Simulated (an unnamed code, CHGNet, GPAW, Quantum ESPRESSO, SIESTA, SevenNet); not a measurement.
## V/W superlattice along [001] (64 atoms): runs against a plane-wave reference

The cell holds 64 atoms: 32 V and 32 W. Cell: a = 6.195 Å, b = 6.195 Å, c = 24.789 Å, α = 90.0°, β = 90.0°, γ = 90.0°. Bcc lattice with in-plane constant 3.0975 Å; 4 periods of V and 4 of W along [001], 2 x 2 in-plane cells; the two parts stretched along z by 0.9633 and 1.0374; not relaxed, displaced by a Gaussian of 0.02 Å. Then every atom was moved at random, 0.03 Å r.m.s. a Cartesian component. Regions: V, 32 atoms (32 V); W, 32 atoms (32 W).

Geometry: as in the input.

The reference, a calculation:

```
method                 : Kohn-Sham DFT, PBE, PAW, plane waves (unnamed code); cutoff 420 eV, Γ point, fermi-dirac smearing of 0.05 eV, spin polarised, started with 32 parallel moments, ending at 14.9 μB in the cell; PAW set soft_2
r.m.s. force component : 0.4136 eV/Å
longest force          : 1.547 eV/Å
pressure               : 3.38 GPa
SCF cycles             : 39
time                   : 95 s on 4 threads of Arm Neoverse V2, shared host
CPU time               : 6.3 min
```

**Question.** The same geometry is run in other programs. How far does each lie from the reference?
- QE PBE, sssp-1.3.0-efficiency, 45/360 Ry (Quantum ESPRESSO 7.5; 4 MPI ranks)
- SIESTA PBE, DZP, shift 0.01 Ry, mesh 500 Ry (SIESTA 5.4.2; 4 MPI ranks)
- SevenNet 0 potential (SevenNet 0; 1 thread)
- CHGNet r2SCAN potential (CHGNet r2SCAN; 1 thread)
- CHGNet 0.3.0 potential (CHGNet 0.3.0; 1 thread)

Differences are against the plane-wave reference, forces as r.m.s. over components; share is that over the reference's r.m.s. force, slope the least-squares factor from reference forces to these. Total energies of different programs have different zeros and aren't compared.

| run | Δ force, r.m.s. (meV/Å) | share (%) | slope | Δ pressure (GPa) | cores | CPU time | memory (GiB) |
| --- | --- | --- | --- | --- | --- | --- | --- |
| reference | - | - | - | - | 4 | 6.3 min | 2.8 |
| QE PBE, sssp-1.3.0-efficiency, 45/360 Ry | 10.8 | 2.62 | 1.022 | -0.884 | 4 | - | - |
| SIESTA PBE, DZP, shift 0.01 Ry, mesh 500 Ry | 89.9 | 21.7 | 1.165 | -0.790 | 4 | - | - |
| SevenNet 0 potential | 199 | 48.2 | 0.835 | 0.663 | 1 | - | - |
| CHGNet r2SCAN potential | 238 | 57.7 | 0.496 | -2.98 | 1 | - | - |
| CHGNet 0.3.0 potential | 211 | 51.0 | 0.715 | 0.270 | 1 | - | - |

CPU time is summed over cores on a shared host, where runs went side by side, so it is rough.

PBE on plane waves or a grid with other potentials, cutoffs or grids differs from the reference by 2.6 % (QE PBE, sssp-1.3.0-efficiency, 45/360 Ry) of the r.m.s. force; this holds the reference's own error, so differences of a few per cent don't tell which side is nearer the exact PBE result (QE's 45 Ry are 612 eV, against the reference's 420 eV). The PBE run in local orbitals differs by 22 % (SIESTA PBE, DZP, shift 0.01 Ry, mesh 500 Ry); basis, grid and potentials can all enter. Machine-learned potentials differ by 48 % (SevenNet 0 potential) to 58 % (CHGNet r2SCAN potential); they were trained on other programs' data, some at another functional. The reference samples few k-points for this cell, and its sampling error, which other DFT runs on the same mesh share, can be part of so large a difference. Among those trained on PBE data the slope goes as low as 0.71, with a correlation of 0.86, so directions differ as well as sizes. SIESTA PBE, DZP, shift 0.01 Ry, mesh 500 Ry needed 72 SCF steps. Machine-learned potentials mimic data converged in k, so the reference's own k-point error enters their differences. The run was spin polarised, started with 32 parallel moments, ending at 14.9 μB in the cell; that starting order needn't be the real material's, and it bears on forces, charges and levels. The electronic-structure runs sample only Γ, in a cell whose shortest periodic width is 6 Å, which is coarse for a cell with partly filled levels.

[Logs are printed without paths, hosts, clocks, repeated set-up lines and the standing remarks that a program may print on its own settings, such as how far it seeks lower states.]

[Hosts, paths, dates, database ids (printed as entryN), source tags and the programs' standing remarks are cut or masked in the printed files.]
